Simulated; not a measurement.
# Simulated STM of 2H-WS2 on Zr(0001), part 3 of 3

What would an STM show on 2H-WS2 on Zr(0001) at several biases?

Plane-wave DFT, PBE-D3(BJ), built-in PAW (the session's first sound run).

So far. Step 2 (Relaxation): The work function of the upper face is 4.50 eV. Step 3 (Images and spectra): Over the biases and setpoints the corrugation runs from 0.030 to 0.10 Å.

## Step 4: Varying the input

Level of this step: plane-wave DFT, PBE-D3(BJ), built-in PAW; Tersoff-Hamann images.

A run with a changed input: it repeats the earlier run that gave the images with kpoints.mp_grid.grid from [24, 24, 1] to [6, 6, 1]; its output block differs too.

File input.yaml:

```yaml
crystal:
  lattice:
    - [3.18, 0.0, 0.0]
    - [-1.59, 2.753960784, 0.0]
    - [0.0, 0.0, 31.1937052324]
  atoms:
    - { symbol: Zr, position: [0.3333333333, 0.6666666667, 0.2724908739] }
    - { symbol: Zr, position: [0.0, 0.0, 0.3549656867] }
    - { symbol: Zr, position: [0.3333333333, 0.6666666667, 0.4384703388] }
    - { symbol: Zr, position: [0.0, 0.0, 0.520560031] }
    - { symbol: S, position: [0.0, 0.0, 0.60545297] }
    - { symbol: W, position: [0.6666666667, 0.3333333333, 0.6568595845] }
    - { symbol: S, position: [0.0, 0.0, 0.7069879402] }
kpoints:
  mp_grid: { grid: [6, 6, 1] }
hamiltonian:
  xc: pbe
  dispersion: d3bj
scf:
  occupations: { method: fermi_dirac, width: 0.05 }
  convergence: { dr2_threshold: 1.0e-09 }
  n_extra_bands: 17
efield:
  axis: 3
  dipole_correction: true
  ramp_position: 0.97
  ramp_width: 0.06
output:
  band_densities: [{ e_range: [-0.7, 0] }, { e_range: [0, 0.7] }]
  write_potential: true
  write_density: true
  volumetric_format: npy
```

Command:

```bash
$ dft run input.yaml --threads 2 --pin off --max-ram 3072MiB --backend cpu --events-out ev --progress --plain --runs-dir out
```

Numbers of over 12 decimals in the logs are rounded to 6 here.

The program printed:

```text
[...]
Crystal: 7 atoms, lattice volume = 273.182 Å³
Basis set: ecut = 420 eV, 5349 PW (Γ)
Bands: 54, of which v1, the nominal top of the filled ones, is band 37 counted from 1 (36 counted from 0)
Symmetry: 6 space group operations
[...]
k-points: 7 of 36 (time reversal used)
[...]
SCF iter   1: F=—  HF=-28928.549934 eV  |F-HF|=—  |Δ(HF+E_count)|=         —  Δρ=7.08e-3  dr2=7.82e0  ethr=1.77e-3  p=-0.042 e·Å  D=-2.78e-2 V/Å  ΔV_dip=0.87 eV  dr2_dipole=3.90e0  V_vac-E_F(+/−)=4.97/4.10 eV  ⟨swp⟩=7.6  Hψ=1650  notcnv=0  defer=8
[...]
SCF iter  12: F=-28928.463544 eV  HF=-28928.463544 eV  |F-HF|=1.60e-10  |Δ(HF+E_count)|=   2.20e-9  Δρ=2.41e-7  dr2=4.19e-10  ethr=1.35e-12  p=-0.010 e·Å  D=-6.83e-3 V/Å  ΔV_dip=0.21 eV  dr2_dipole=7.34e-13  V_vac-E_F(+/−)=4.45/4.23 eV  ⟨swp⟩=11.9  Hψ=1420  notcnv=0
SCF 1 converged in 12 iterations: F = -28928.463544 eV  dr2 = 4.19e-10
[...]
SCF converged after 12 iterations
Free energy (F): -28928.463544 eV
[...]
Internal energy: -28928.391140 eV  (E = F + TS)
E sigma→0 (E₀):  -28928.427342 eV
Entropy (-TS):   -0.072403 eV (-10.343 meV/atom)
Fermi energy:    5.229550 eV
Dipole field:    D = -0.006834 V/Å  (p = -0.010317 e·Å, saw-weighted, corrected)
Work function:   Φ+ = 4.4476 eV   Φ− = 4.2345 eV
[...]
--- Band table (eV; the first three rows and the last of 7) ---
  k-point 0: bands = [... 33 lower, 5.0993, 5.5691, 5.8077, 6.0845, 6.0845, 6.0878, 6.1229, 6.1229, ... 13 higher]
  k-point 1: bands = [... 33 lower, 4.7044, 4.9239, 5.1631, 5.3239, 5.4663, 5.5986, 6.0569, 6.1487, ... 13 higher]
  k-point 2: bands = [... 33 lower, 3.8531, 4.2204, 4.4657, 5.1594, 5.3453, 5.8728, 6.0137, 6.2613, ... 13 higher]
  k-point 6: bands = [... 33 lower, 4.1644, 4.4838, 4.6186, 5.2321, 5.2618, 5.3236, 5.3550, 5.4146, ... 13 higher]
--- Band densities, each state counted as filled ---
  window                                       electrons  max residual (eV)  cut levels
  e_range: [-0.7, 0]                            3.000000             4.6e-6           0
  e_range: [0, 0.7]                             5.555556             1.8e-4           0
```

Elapsed: 2.5 s, on 2 threads of AMD EPYC 9R45, shared host; peak memory 0.62 GiB.

| quantity | this run | earlier run | difference |
| --- | --- | --- | --- |
| work function, upper face (eV) | 4.448 | 4.504 | -0.056 |
| work function, lower face (eV) | 4.234 | 4.249 | -0.015 |
| dipole along the normal (e·Å) | -0.01032 | -0.01231 | 0.0020 |
| decay constant at -0.7 V (Å⁻¹) | 1.226 | 1.234 | -0.0085 |
| corrugation at -0.7 V, setpoint from 3.5 Å (Å) | 0.08697 | 0.08778 | -8.2e-4 |
| decay constant at +0.7 V (Å⁻¹) | 1.114 | 1.111 | 0.0038 |
| corrugation at +0.7 V, setpoint from 3.5 Å (Å) | 0.04566 | 0.04263 | 0.0030 |

What moves beyond 0.01 in its unit (for the dipole 0.5 % and 5e-5 e·Å, for corrugations under 0.1 Å a tenth of their size): dipole along the normal (+0.00199 e·Å), work function, upper face (-0.0561 eV) and work function, lower face (-0.015 eV).

The change shows in the results, which are not taken further.

## Step 5: Varying the input

Another changed input: it repeats the earlier run that gave the images with efield.dipole_correction from true to false and efield.amplitude to -0.3; its output block differs too.

input.yaml: that of step 4 with these lines changed.

```diff
@@ -14,3 +14,3 @@
 kpoints:
-  mp_grid: { grid: [6, 6, 1] }
+  mp_grid: { grid: [24, 24, 1] }
 hamiltonian:
@@ -24,5 +24,6 @@
   axis: 3
-  dipole_correction: true
+  dipole_correction: false
   ramp_position: 0.97
   ramp_width: 0.06
+  amplitude: -0.3
 output:
```

The program printed:

```text
[...]
Crystal: 7 atoms, lattice volume = 273.182 Å³
Basis set: ecut = 420 eV, 5349 PW (Γ)
Bands: 54, of which v1, the nominal top of the filled ones, is band 37 counted from 1 (36 counted from 0)
Symmetry: 6 space group operations
[...]
k-points: 61 of 576 (time reversal used)
[...]
SCF iter   1: F=—  HF=-28933.981944 eV  |F-HF|=—  |Δ(HF+E_count)|=         —  Δρ=6.18e-2  dr2=8.61e2  ethr=1.77e-3  p=-0.041 e·Å  V_vac-E_F(+/−)=0.61/8.42 eV  ⟨swp⟩=9.0  Hψ=16896  notcnv=0  defer=119
[...]
SCF iter  15: F=-28928.559019 eV  HF=-28928.559019 eV  |F-HF|=1.16e-10  |Δ(HF+E_count)|=   1.08e-9  Δρ=1.18e-7  dr2=6.68e-11  ethr=1.35e-12  p=-0.560 e·Å  V_vac-E_F(+/−)=1.26/7.43 eV  ⟨swp⟩=13.0  Hψ=11584  notcnv=0
SCF 1 converged in 15 iterations: F = -28928.559019 eV  dr2 = 6.68e-11
[...]
SCF converged after 15 iterations
Free energy (F): -28928.559019 eV
[...]
Internal energy: -28928.496226 eV  (E = F + TS)
E sigma→0 (E₀):  -28928.527623 eV
Entropy (-TS):   -0.062793 eV (-8.970 meV/atom)
Fermi energy:    5.497033 eV
Dipole field:    D = -0.370850 V/Å  (p = -0.559871 e·Å, saw-weighted)
Work function:   not extracted (applied field tilts the vacuum); planar V_es + V_field profile in the machine report
[...]
--- Band table (eV; the first three rows and the last of 61) ---
  k-point 0: bands = [... 33 lower, 5.5196, 5.8952, 6.1636, 6.4248, 6.4248, 6.4338, 6.4462, 6.4462, ... 13 higher]
  k-point 1: bands = [... 33 lower, 5.5047, 5.8462, 6.1026, 6.3347, 6.3829, 6.4135, 6.4651, 6.4844, ... 13 higher]
  k-point 2: bands = [... 33 lower, 5.4365, 5.7145, 5.9433, 6.1440, 6.2409, 6.2613, 6.5708, 6.5861, ... 13 higher]
  k-point 60: bands = [... 33 lower, 4.4928, 4.8025, 4.9363, 5.5403, 5.6058, 5.6668, 5.6814, 5.7415, ... 13 higher]
--- Band densities, each state counted as filled ---
  window                                       electrons  max residual (eV)  cut levels
  e_range: [-0.7, 0]                            4.295139             5.1e-6           0
  e_range: [0, 0.7]                             4.746528             4.2e-4           0
```

Wall time 24 s (2 threads); peak memory 1.3 GiB; 49 s of CPU time.

| quantity | this run | earlier run | difference |
| --- | --- | --- | --- |
| dipole along the normal (e·Å) | -0.5599 | -0.01231 | -0.55 |
| decay constant at -0.7 V (Å⁻¹) | 0.9196 | 1.234 | -0.31 |
| corrugation at -0.7 V, setpoint from 3.5 Å (Å) | 0.08418 | 0.08778 | -0.0036 |
| decay constant at +0.7 V (Å⁻¹) | 0.7400 | 1.111 | -0.37 |
| corrugation at +0.7 V, setpoint from 3.5 Å (Å) | 0.04535 | 0.04263 | 0.0027 |

The applied field differs between the two, so the dipoles differ in any case.

With the dipole correction off, the periodic images add a field of their own to the typed one.

Besides the dipole, what moves beyond 0.01 in its unit (for the dipole 0.5 % and 5e-5 e·Å, for corrugations under 0.1 Å a tenth of their size): decay constant at +0.7 V (-0.371 Å⁻¹) and decay constant at -0.7 V (-0.315 Å⁻¹).

These numbers are not those of the isolated slab.

## Step 6: Summary of results

```yaml
work_function: 4.50 eV
filled_states_sample_bias_minus_0p2_v_setpoint_the_mean_density_at_3p5_a: corrugation 0.075 Å, highest over S
filled_states_sample_bias_minus_0p7_v_setpoint_the_mean_density_at_3p5_a: corrugation 0.088 Å, highest over S
filled_states_sample_bias_minus_1p5_v_setpoint_the_mean_density_at_3p5_a: corrugation 0.10 Å, highest over S
empty_states_sample_bias_plus_0p2_v_setpoint_the_mean_density_at_3p5_a: corrugation 0.073 Å, highest 1.8 Å off the nearest upper atom (S)
empty_states_sample_bias_plus_0p7_v_setpoint_the_mean_density_at_3p5_a: corrugation 0.043 Å, highest over S
empty_states_sample_bias_plus_1p5_v_setpoint_the_mean_density_at_3p5_a: corrugation 0.030 Å, highest over S
```

What this shows: The bright spots lie over S in the filled states and over a site between the upper atoms or, by bias and height, over S in the empty states, with corrugations from 0.030 to 0.10 Å. Between 3 and 5 Å the density falls as exp(−2κz) with κ from 1.02 to 1.25 Å⁻¹, so the current drops by a factor of 7.7 to 12 per ångström. The Tersoff-Hamann model takes an s-wave tip and leaves out forces between tip and sample. The metal is strained in the plane to fit the layer, and one registry was run. Spin-orbit coupling is left out, which matters for the bands of elements this heavy.

[Logs are printed without paths, hosts, clocks, repeated set-up lines and the standing remarks that a program may print on its own settings, such as how far it seeks lower states.]

[Hosts, paths, dates, database ids (printed as entryN), source tags and the programs' standing remarks are cut or masked in the printed files.]
